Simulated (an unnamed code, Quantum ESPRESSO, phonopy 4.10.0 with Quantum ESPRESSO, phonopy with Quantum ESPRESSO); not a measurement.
# BiP (Pm-3m): converging finite-displacement phonons, part 2 of 2

Aim: how the phonons of BiP (Pm-3m) from displaced cells move with one setting.

Quantum ESPRESSO 7.5; DFT LDA, scalar-relativistic, plane waves, PseudoDojo norm-conserving pseudopotentials (first level; the others are named where they enter).

So far. Step 8 (Side by side: Quantum ESPRESSO LDA PseudoDojo 62 (own …): The largest difference on the solved modes is 2.9 cm⁻¹, 6.2 % of the first level's largest frequency in size.

The structure was built from a prototype and need not be the compound's stable phase.

## 10. Force constants by phonopy, shift 0.005 Å

Contents of phonons.py:

```python
import numpy as np
import phonopy

ph = phonopy.load('phonopy_disp.yaml', produce_fc=False, is_nac=False)
f = np.load('forces.npy')
ph.forces = f - f.mean(axis=1, keepdims=True)
ph.produce_force_constants()
ph.symmetrize_force_constants()
ph.run_qpoints([[0, 0, 0]])
print('THz', np.round(ph.qpoints.frequencies[0], 3))
ph.set_irreps([0, 0, 0], degeneracy_tolerance=0.05)
ph.show_irreps()
```

On the command line:

```console
python phonons.py
```

What it wrote:

```text
THz [-1.46 -1.46 -1.46 -0.    0.    0.  ]

-------------------------------
  Irreducible representations
-------------------------------
q-point: [0. 0. 0.]
Point group: m-3m
Point group at q-point: m-3m

Original rotation matrices:

     1         2         3         4         5         6
 --------  --------  --------  --------  --------  --------
  1  0  0  -1  0  0   0 -1  0   0  1  0  -1  0  0   1  0  0
  0  1  0   0 -1  0   1  0  0  -1  0  0   0 -1  0   0  1  0
  0  0  1   0  0 -1   0  0  1   0  0 -1   0  0  1   0  0 -1

     7         8         9        10        11        12
 --------  --------  --------  --------  --------  --------
[...]
13        14        15        16        17        18
 --------  --------  --------  --------  --------  --------
[...]
37        38        39        40        41        42
[...]
43        44        45        46        47        48
[...]
Transformation matrix:

 1.000  0.000  0.000
 0.000  1.000  0.000
 0.000  0.000  1.000

Rotation matrices after transformation matrix:

[...]
C4        S4       C4^2       sgh       C2        sgd
[...]
C4^2       sgh       C2        sgd       C3        S6
[...]
C2        sgd       C3        S6        C4        S4
[...]
C3        S6        C2        sgd       C3        S6
[...]
C4        S4        C3        S6        C4        S4
[...]
C3        S6        C2        sgd       C3        S6
 --------  --------  --------  --------  --------  --------
[...]
C2        sgd       C3        S6        C4        S4
 --------  --------  --------  --------  --------  --------
[...]
0  0 -1   0  0  1   0  0 -1   0  0  1   0  0 -1   0  0  1
  0 -1  0   0  1  0  -1  0  0   1  0  0   0  1  0   0 -1  0

Character table:

  1 (  -1.460): T1u
    ( 3,   0.0) ( 3, 180.0) ( 1,   0.0) ( 1, 180.0) ( 1, 180.0) ( 1,   0.0)
    ( 1,   0.0) ( 1, 180.0) ( 1, 180.0) ( 1,   0.0) ( 1, 180.0) ( 1,   0.0)
    ( 1, 180.0) ( 1,   0.0) ( 1, 180.0) ( 1,   0.0) ( 0,   0.0) ( 0,   0.0)
[...]
4 (  -0.000): T1u
[...]
( 0,   0.0) ( 0,   0.0) ( 1, 180.0) ( 1,   0.0) ( 0,   0.0) ( 0,   0.0)
    ( 1, 180.0) ( 1,   0.0) ( 0,   0.0) ( 0,   0.0) ( 1,   0.0) ( 1, 180.0)
```

The highest optical mode goes from 47.2i cm⁻¹ in the first run to 48.7i cm⁻¹ in the same cell.

## 11. Side by side: Quantum ESPRESSO LDA PseudoDojo 62 (own cell), shift 0.02 A and Quantum ESPRESSO LDA PseudoDojo 62, shift 0.005 A

Modes are paired by rank here, not by symmetry.

Numbers from this step:

* root-mean-square difference: 1.52 cm⁻¹
* largest difference: 1.52 cm⁻¹

Mode numbers are those of the first run; the acoustic modes at Γ are left out. Frequencies side by side, by row:

| q (reciprocal lattice) | mode | Quantum ESPRESSO LDA PseudoDojo 62 (own cell), shift 0.02 A (cm⁻¹) | Quantum ESPRESSO LDA PseudoDojo 62, shift 0.005 A (cm⁻¹) |
| --- | --- | --- | --- |
| 0 0 0 | 1 | -47.17 | -48.69 |
| 0 0 0 | 2 | -47.17 | -48.69 |
| 0 0 0 | 3 | -47.17 | -48.69 |

The largest difference on the solved modes is 1.52 cm⁻¹, 3.2 % of the first level's largest frequency in size.

## 12. Displaced cells, shift 0.05 Å

Contents of forces.py:

```python
import os
import numpy as np
from ase.io import read, write
from ase.calculators.espresso import Espresso, EspressoProfile
from glob import glob

def calculator(label):
    return Espresso(profile=EspressoProfile(command='mpirun -n 2 pw.x -nk 2', pseudo_dir=os.path.abspath('pseudo')), directory=label,
                    pseudopotentials={'Bi': 'Bi.upf', 'P': 'P.upf'}, kpts=(12, 12, 12),
                    input_data=dict(ecutwfc=62.0, ecutrho=248.0, occupations='smearing', smearing='fd', degauss=0.00735, conv_thr=1e-10,
                                    mixing_beta=0.7, electron_maxstep=200, tprnfor=True, tstress=False))

forces = []
for name in sorted(glob('POSCAR-*')):
    atoms = read(name, format='vasp')
    atoms.calc = calculator(name.replace('POSCAR', 'disp'))
    forces.append(atoms.get_forces())
    print(name, 'energy', round(atoms.get_potential_energy(), 6), 'eV  largest force', round(float(abs(forces[-1]).max()), 5), 'eV/A', flush=True)
np.save('forces.npy', np.array(forces))
```

Contents of POSCAR:

```
Bi P 
 1.0000000000000000
     3.5110287999999996    0.0000000000000000    0.0000000000000000
     0.0000000000000000    3.5110287999999996    0.0000000000000000
     0.0000000000000000    0.0000000000000000    3.5110287999999996
 Bi  P  
   1   1
Direct
  0.0000000000000000  0.0000000000000000  0.0000000000000000
  0.5000000000000000  0.5000000000000000  0.5000000000000000
```

Contents of displace.py:

```python
import phonopy
from phonopy.interface.calculator import read_crystal_structure, write_supercells_with_displacements

cell, info = read_crystal_structure('POSCAR', interface_mode='vasp')
ph = phonopy.Phonopy(cell, supercell_matrix=[1, 1, 1], primitive_matrix='P')
ph.generate_displacements(distance=0.05)
write_supercells_with_displacements('vasp', ph.supercell, ph.supercells_with_displacements)
ph.save('phonopy_disp.yaml')
print(len(ph.supercells_with_displacements), 'displaced supercells of', len(ph.supercell), 'atoms')
```

On the command line:

```console
python displace.py
python forces.py
```

What it wrote:

```text
POSCAR-001 energy -2417.692817 eV  largest force 0.00962 eV/A
POSCAR-002 energy -2417.692817 eV  largest force 0.00957 eV/A
```

The largest force component is 0.0096 eV/Å.

## 13. From forces to phonons, shift 0.05 Å

phonons.py is that of step 10.

On the command line:

```console
python phonons.py
```

What it wrote:

```text
THz [-1.319 -1.319 -1.319  0.     0.     0.   ]

-------------------------------
  Irreducible representations
-------------------------------
q-point: [0. 0. 0.]
Point group: m-3m
Point group at q-point: m-3m

Original rotation matrices:

     1         2         3         4         5         6
 --------  --------  --------  --------  --------  --------
  1  0  0  -1  0  0   0 -1  0   0  1  0  -1  0  0   1  0  0
  0  1  0   0 -1  0   1  0  0  -1  0  0   0 -1  0   0  1  0
  0  0  1   0  0 -1   0  0  1   0  0 -1   0  0  1   0  0 -1

     7         8         9        10        11        12
 --------  --------  --------  --------  --------  --------
[...]
13        14        15        16        17        18
 --------  --------  --------  --------  --------  --------
[...]
37        38        39        40        41        42
[...]
43        44        45        46        47        48
[...]
Transformation matrix:

 1.000  0.000  0.000
 0.000  1.000  0.000
 0.000  0.000  1.000

[...]
C4        S4       C4^2       sgh       C2        sgd
[...]
C4^2       sgh       C2        sgd       C3        S6
[...]
C2        sgd       C3        S6        C4        S4
[...]
C3        S6        C2        sgd       C3        S6
[...]
C4        S4        C3        S6        C4        S4
[...]
C3        S6        C2        sgd       C3        S6
 --------  --------  --------  --------  --------  --------
[...]
C2        sgd       C3        S6        C4        S4
 --------  --------  --------  --------  --------  --------
[...]
0  0 -1   0  0  1   0  0 -1   0  0  1   0  0 -1   0  0  1
  0 -1  0   0  1  0  -1  0  0   1  0  0   0  1  0   0 -1  0

Character table:

  1 (  -1.319): T1u
    ( 3,   0.0) ( 3, 180.0) ( 1,   0.0) ( 1, 180.0) ( 1, 180.0) ( 1,   0.0)
    ( 1,   0.0) ( 1, 180.0) ( 1, 180.0) ( 1,   0.0) ( 1, 180.0) ( 1,   0.0)
    ( 1, 180.0) ( 1,   0.0) ( 1, 180.0) ( 1,   0.0) ( 0,   0.0) ( 0,   0.0)
[...]
4 (   0.000): T1u
[...]
( 0,   0.0) ( 0,   0.0) ( 1, 180.0) ( 1,   0.0) ( 0,   0.0) ( 0,   0.0)
    ( 1, 180.0) ( 1,   0.0) ( 0,   0.0) ( 0,   0.0) ( 1,   0.0) ( 1, 180.0)
```

The highest optical mode goes from 47i cm⁻¹ in the first run to 44i cm⁻¹ in the same cell.

## 14. The two compared: Quantum ESPRESSO LDA PseudoDojo 62 (own cell), shift 0.02 A and Quantum ESPRESSO LDA PseudoDojo 62, shift 0.05 A

Worked out from the results:

```yaml
root_mean_square_difference: 3.19 cm⁻¹
largest_difference: 3.19 cm⁻¹
```

Optical modes, paired by symmetry label. Frequencies side by side, by row:

| q (reciprocal lattice) | mode | Quantum ESPRESSO LDA PseudoDojo 62 (own cell), shift 0.02 A (cm⁻¹) | Quantum ESPRESSO LDA PseudoDojo 62, shift 0.05 A (cm⁻¹) |
| --- | --- | --- | --- |
| 0 0 0 | 1 | -47.17 | -43.98 |
| 0 0 0 | 2 | -47.17 | -43.98 |
| 0 0 0 | 3 | -47.17 | -43.98 |

The largest difference on the solved modes is 3.2 cm⁻¹, 6.8 % of the first level's largest frequency in size, on a mode that goes from 47i to 44i cm⁻¹.

## 15. Displaced cells, shift 0.1 Å

forces.py is that of step 12.

POSCAR is that of step 12.

displace.py, as its differences from that of step 12:

```diff
@@ -5,3 +5,3 @@
 ph = phonopy.Phonopy(cell, supercell_matrix=[1, 1, 1], primitive_matrix='P')
-ph.generate_displacements(distance=0.05)
+ph.generate_displacements(distance=0.1)
 write_supercells_with_displacements('vasp', ph.supercell, ph.supercells_with_displacements)
```

On the command line:

```console
python displace.py
python forces.py
```

What it wrote:

```text
POSCAR-001 energy -2417.693409 eV  largest force 0.01273 eV/A
POSCAR-002 energy -2417.693409 eV  largest force 0.01273 eV/A
```

The largest force component is 0.013 eV/Å.

## 16. From forces to phonons, shift 0.1 Å

phonons.py is that of step 13.

On the command line:

```console
python phonons.py
```

What it wrote:

```text
THz [-1.074 -1.074 -1.074  0.     0.     0.   ]

-------------------------------
  Irreducible representations
-------------------------------
q-point: [0. 0. 0.]
Point group: m-3m
Point group at q-point: m-3m

Original rotation matrices:

     1         2         3         4         5         6
 --------  --------  --------  --------  --------  --------
  1  0  0  -1  0  0   0 -1  0   0  1  0  -1  0  0   1  0  0
  0  1  0   0 -1  0   1  0  0  -1  0  0   0 -1  0   0  1  0
  0  0  1   0  0 -1   0  0  1   0  0 -1   0  0  1   0  0 -1

     7         8         9        10        11        12
 --------  --------  --------  --------  --------  --------
[...]
13        14        15        16        17        18
 --------  --------  --------  --------  --------  --------
[...]
37        38        39        40        41        42
[...]
43        44        45        46        47        48
[...]
Transformation matrix:

 1.000  0.000  0.000
 0.000  1.000  0.000
 0.000  0.000  1.000

[...]
C4        S4       C4^2       sgh       C2        sgd
[...]
C4^2       sgh       C2        sgd       C3        S6
[...]
C2        sgd       C3        S6        C4        S4
[...]
C3        S6        C2        sgd       C3        S6
[...]
C4        S4        C3        S6        C4        S4
[...]
C3        S6        C2        sgd       C3        S6
 --------  --------  --------  --------  --------  --------
[...]
C2        sgd       C3        S6        C4        S4
 --------  --------  --------  --------  --------  --------
[...]
0  0 -1   0  0  1   0  0 -1   0  0  1   0  0 -1   0  0  1
  0 -1  0   0  1  0  -1  0  0   1  0  0   0  1  0   0 -1  0

Character table:

  1 (  -1.074): T1u
    ( 3,   0.0) ( 3, 180.0) ( 1,   0.0) ( 1, 180.0) ( 1, 180.0) ( 1,   0.0)
    ( 1,   0.0) ( 1, 180.0) ( 1, 180.0) ( 1,   0.0) ( 1, 180.0) ( 1,   0.0)
    ( 1, 180.0) ( 1,   0.0) ( 1, 180.0) ( 1,   0.0) ( 0,   0.0) ( 0,   0.0)
[...]
4 (   0.000): T1u
[...]
( 0,   0.0) ( 0,   0.0) ( 1, 180.0) ( 1,   0.0) ( 0,   0.0) ( 0,   0.0)
    ( 1, 180.0) ( 1,   0.0) ( 0,   0.0) ( 0,   0.0) ( 1,   0.0) ( 1, 180.0)
```

The highest optical mode goes from 47i cm⁻¹ in the first run to 36i cm⁻¹ in the same cell.

## 17. Side by side: Quantum ESPRESSO LDA PseudoDojo 62 (own cell), shift 0.02 A and Quantum ESPRESSO LDA PseudoDojo 62, shift 0.1 A

Numbers from this step:

- root-mean-square difference: 11.35 cm⁻¹
- largest difference: 11.35 cm⁻¹

Optical modes, paired by symmetry label. Frequencies side by side, by row:

| q (reciprocal lattice) | mode | Quantum ESPRESSO LDA PseudoDojo 62 (own cell), shift 0.02 A (cm⁻¹) | Quantum ESPRESSO LDA PseudoDojo 62, shift 0.1 A (cm⁻¹) |
| --- | --- | --- | --- |
| 0 0 0 | 1 | -47.17 | -35.82 |
| 0 0 0 | 2 | -47.17 | -35.82 |
| 0 0 0 | 3 | -47.17 | -35.82 |

The largest difference on the solved modes is 11.3 cm⁻¹, 24 % of the first level's largest frequency in size, on a mode that goes from 47i to 36i cm⁻¹.

## 18. Displaced cells, shift 0.2 Å

forces.py is that of step 15.

POSCAR is that of step 15.

displace.py, as its differences from that of step 15:

```diff
@@ -5,3 +5,3 @@
 ph = phonopy.Phonopy(cell, supercell_matrix=[1, 1, 1], primitive_matrix='P')
-ph.generate_displacements(distance=0.1)
+ph.generate_displacements(distance=0.2)
 write_supercells_with_displacements('vasp', ph.supercell, ph.supercells_with_displacements)
```

On the command line:

```console
python displace.py
python forces.py
```

What it wrote:

```text
POSCAR-001 energy -2417.693858 eV  largest force 0.01153 eV/A
POSCAR-002 energy -2417.693858 eV  largest force 0.01153 eV/A
```

The largest force component is 0.012 eV/Å.

## 19. Force constants by phonopy, shift 0.2 Å

phonons.py is that of step 16.

On the command line:

```console
python phonons.py
```

What it wrote:

```text
THz [-0.     0.     0.     0.723  0.723  0.723]

-------------------------------
  Irreducible representations
-------------------------------
q-point: [0. 0. 0.]
Point group: m-3m
Point group at q-point: m-3m

Original rotation matrices:

     1         2         3         4         5         6
 --------  --------  --------  --------  --------  --------
  1  0  0  -1  0  0   0 -1  0   0  1  0  -1  0  0   1  0  0
  0  1  0   0 -1  0   1  0  0  -1  0  0   0 -1  0   0  1  0
  0  0  1   0  0 -1   0  0  1   0  0 -1   0  0  1   0  0 -1

     7         8         9        10        11        12
 --------  --------  --------  --------  --------  --------
[...]
13        14        15        16        17        18
 --------  --------  --------  --------  --------  --------
[...]
37        38        39        40        41        42
[...]
43        44        45        46        47        48
[...]
Transformation matrix:

 1.000  0.000  0.000
 0.000  1.000  0.000
 0.000  0.000  1.000

[...]
C4        S4       C4^2       sgh       C2        sgd
[...]
C4^2       sgh       C2        sgd       C3        S6
[...]
C2        sgd       C3        S6        C4        S4
[...]
C3        S6        C2        sgd       C3        S6
[...]
C4        S4        C3        S6        C4        S4
[...]
C3        S6        C2        sgd       C3        S6
 --------  --------  --------  --------  --------  --------
[...]
C2        sgd       C3        S6        C4        S4
 --------  --------  --------  --------  --------  --------
[...]
0  0 -1   0  0  1   0  0 -1   0  0  1   0  0 -1   0  0  1
  0 -1  0   0  1  0  -1  0  0   1  0  0   0  1  0   0 -1  0

Character table:

  1 (  -0.000): T1u
    ( 3,   0.0) ( 3, 180.0) ( 1,   0.0) ( 1, 180.0) ( 1, 180.0) ( 1,   0.0)
    ( 1,   0.0) ( 1, 180.0) ( 1, 180.0) ( 1,   0.0) ( 1, 180.0) ( 1,   0.0)
    ( 1, 180.0) ( 1,   0.0) ( 1, 180.0) ( 1,   0.0) ( 0,   0.0) ( 0,   0.0)
[...]
4 (   0.723): T1u
[...]
( 0,   0.0) ( 0,   0.0) ( 1, 180.0) ( 1,   0.0) ( 0,   0.0) ( 0,   0.0)
    ( 1, 180.0) ( 1,   0.0) ( 0,   0.0) ( 0,   0.0) ( 1,   0.0) ( 1, 180.0)
```

The highest optical mode goes from 47i cm⁻¹ in the first run to 24 cm⁻¹ in the same cell. The imaginary modes of the first level are gone.

## 20. The two compared: Quantum ESPRESSO LDA PseudoDojo 62 (own cell), shift 0.02 A and Quantum ESPRESSO LDA PseudoDojo 62, shift 0.2 A

Worked out from the results:

- root-mean-square difference: 71.28 cm⁻¹
- largest difference: 71.28 cm⁻¹

Optical modes, paired by symmetry label. Frequencies side by side, by row:

| q (reciprocal lattice) | mode | Quantum ESPRESSO LDA PseudoDojo 62 (own cell), shift 0.02 A (cm⁻¹) | Quantum ESPRESSO LDA PseudoDojo 62, shift 0.2 A (cm⁻¹) |
| --- | --- | --- | --- |
| 0 0 0 | 1 | -47.17 | 24.11 |
| 0 0 0 | 2 | -47.17 | 24.11 |
| 0 0 0 | 3 | -47.17 | 24.11 |

The largest difference on the solved modes is 71.3 cm⁻¹, 151 % of the first level's largest frequency in size, on a mode that goes from 47i to 24 cm⁻¹.

## 21. The ladder

Results are set side by side.

Optical modes at the zone centre, no LO-TO term. Levels:

| level | volume (Å³/atom) | highest (cm⁻¹) | median (cm⁻¹) | lowest optical (cm⁻¹) | imaginary modes |
| --- | --- | --- | --- | --- | --- |
| Quantum ESPRESSO LDA PseudoDojo 62 (own cell), shift 0.02 A | 21.64 | -47.2 | -47.2 | -47.2 | 3 |
| Quantum ESPRESSO LDA PseudoDojo 62, shift 0.001 A | 21.64 | -50.1 | -50.1 | -50.1 | 3 |
| Quantum ESPRESSO LDA PseudoDojo 62, shift 0.005 A | 21.64 | -48.7 | -48.7 | -48.7 | 3 |
| Quantum ESPRESSO LDA PseudoDojo 62, shift 0.05 A | 21.64 | -44 | -44 | -44 | 3 |
| Quantum ESPRESSO LDA PseudoDojo 62, shift 0.1 A | 21.64 | -35.8 | -35.8 | -35.8 | 3 |
| Quantum ESPRESSO LDA PseudoDojo 62, shift 0.2 A | 21.64 | 24.1 | 24.1 | 24.1 | 0 |

The highest mode spans -50.1 to 24.1 cm⁻¹ over the rows.

## 22. Results

```json
{
  "space group after relaxation": "Pm-3m",
  "highest and lowest optical mode, Quantum ESPRESSO LDA PseudoDojo 62 (own cell), shift 0.02 A": "-47 and -47 cm⁻¹",
  "highest and lowest optical mode, Quantum ESPRESSO LDA PseudoDojo 62, shift 0.001 A": "-50 and -50 cm⁻¹",
  "highest and lowest optical mode, Quantum ESPRESSO LDA PseudoDojo 62, shift 0.005 A": "-49 and -49 cm⁻¹",
  "highest and lowest optical mode, Quantum ESPRESSO LDA PseudoDojo 62, shift 0.05 A": "-44 and -44 cm⁻¹",
  "highest and lowest optical mode, Quantum ESPRESSO LDA PseudoDojo 62, shift 0.1 A": "-36 and -36 cm⁻¹",
  "highest and lowest optical mode, Quantum ESPRESSO LDA PseudoDojo 62, shift 0.2 A": "24 and 24 cm⁻¹",
  "highest optical zone-centre mode (no LO-TO term) (first level)": "-47.2 cm⁻¹"
}
```

In words: No other member stays within 1 cm⁻¹ of the first run. With Quantum ESPRESSO LDA the optical modes of BiP at the zone centre lie at 47i cm⁻¹, so the structure is a saddle point at this level. The rows at large shifts hold anharmonic terms. Only Quantum ESPRESSO LDA PseudoDojo 62 (own cell), shift 0.02 A, Quantum ESPRESSO LDA PseudoDojo 62, shift 0.001 A, Quantum ESPRESSO LDA PseudoDojo 62, shift 0.005 A, Quantum ESPRESSO LDA PseudoDojo 62, shift 0.05 A and Quantum ESPRESSO LDA PseudoDojo 62, shift 0.1 A have imaginary modes at the zone centre. Against the first run, shift 0.005 Å comes nearest (1.5 cm⁻¹ at most) and shift 0.2 Å is farthest (71.3 cm⁻¹). The first run is the reference of this series, not a converged limit; all members share its relaxed cell. Only the limit of small shifts gives harmonic frequencies; anharmonic terms grow as the square of the shift, soonest in soft modes. Linewidths and thermal expansion are left out. Spin-orbit coupling is left out, which can matter for the heavy elements here. The functional closes or nearly closes the gap here, so the crystal was run with smearing as for a metal, whatever it is in nature. The unnamed code's run uses PAW files made for PBE under another functional. The structure is a hypothetical one, built on a prototype.

[Host names and launcher messages were left out of these logs when they were recorded.]

[Logs are printed without paths, hosts, clocks, repeated set-up lines and the standing remarks that a program may print on its own settings, such as how far it seeks lower states.]

[Hosts, paths, dates, database ids (printed as entryN), source tags and the programs' standing remarks are cut or masked in the printed files.]
